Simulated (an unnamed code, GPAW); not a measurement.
# In chain with CO on top of one atom: current against bias, fitted and tested on a withheld row

System: In chain with CO on top of one atom, 13 In, 1 C and 1 O in the cell. Cell as run: a = 9.000, b = 9.000, c = 38.350 Å, angles 90.0, 90.0, 90.0°, 15 atoms.

Method: unnamed-code plane waves; relaxation of the junction with the lead ends held; GPAW LCAO, PAW setups; Landauer transmission from Green's functions with principal layers (ASE), zero bias (GPAW 26.7.0). Settings shared by all rows: DZP basis, PBE, grid spacing 0.18 Å, smearing width 0.1 eV, energies (-2, 2, 0.025) eV, broadening 0.0001 eV, 1×1×2 SCF mesh, 13 k-points along the leads, period 8.85 Å, temperature 300 K. The run had no spin polarisation, so a magnetic state, which chains and small molecules with open shells often have, wasn't tested. Spin-orbit coupling is left out, which matters for the heavy atoms here. The currents use the zero-bias T(E) throughout, which holds only while the bias is small against the distance to the nearest feature.

Current through one cell, from the zero-bias transmission. not self-consistent under bias; the bias window is split evenly.

The table, with one value held back:

| bias (V) | current (μA) |
| --- | --- |
| 0.1 | 7.4 |
| 0.2 | 14.6 |
| 0.5 | ? |
| 1 | 85.5 |
| 1.5 | 145.5 |
| 2 | 204.2 |

**Question.** What current should the row at bias = 0.5 V hold? Fit a suitable law to the other rows.

**Law.** With a transmission fixed at zero bias and a window split evenly, the current is odd in the bias: the first term is the conductance and the next ones follow the change of the transmission across the window. In symbols, I = c1 V + c3 V³ + c5 V⁵, with current in μA.

**Fit.** Least squares on 5 rows gives c1 = 71.87, c3 = 15.779 and c5 = -2.0551.

| bias (V) | computed | fit | computed − fit |
| --- | --- | --- | --- |
| 0.1 | 7.4 | 7.20 | 0.20 |
| 0.2 | 14.6 | 14.50 | 0.10 |
| 1 | 85.5 | 85.59 | -0.09 |
| 1.5 | 145.5 | 145.45 | 0.05 |
| 2 | 204.2 | 204.21 | -0.01 |

In this fit the linear term is a conductance of 0.928 G₀ (G₀ = 77.48 μS).

**Prediction.** At bias = 0.5 V the law predicts 37.84 μA. The computed value is 36.9 μA, 0.94 below the prediction. The row lies between fitted rows, so this is an interpolation. The miss is 8.6 times the rms residual of the fit, 0.11.

The run (GPAW, transmission, PBE, LCAO, In13CO, 15 atoms, k-mesh 1×1×2, basis dzp, transverse mesh 1×1) took 1.7 min on 1 thread of Arm Neoverse V1, shared host.

[Hosts, paths, dates, database ids (printed as entryN), source tags and the programs' standing remarks are cut or masked in the printed files.]
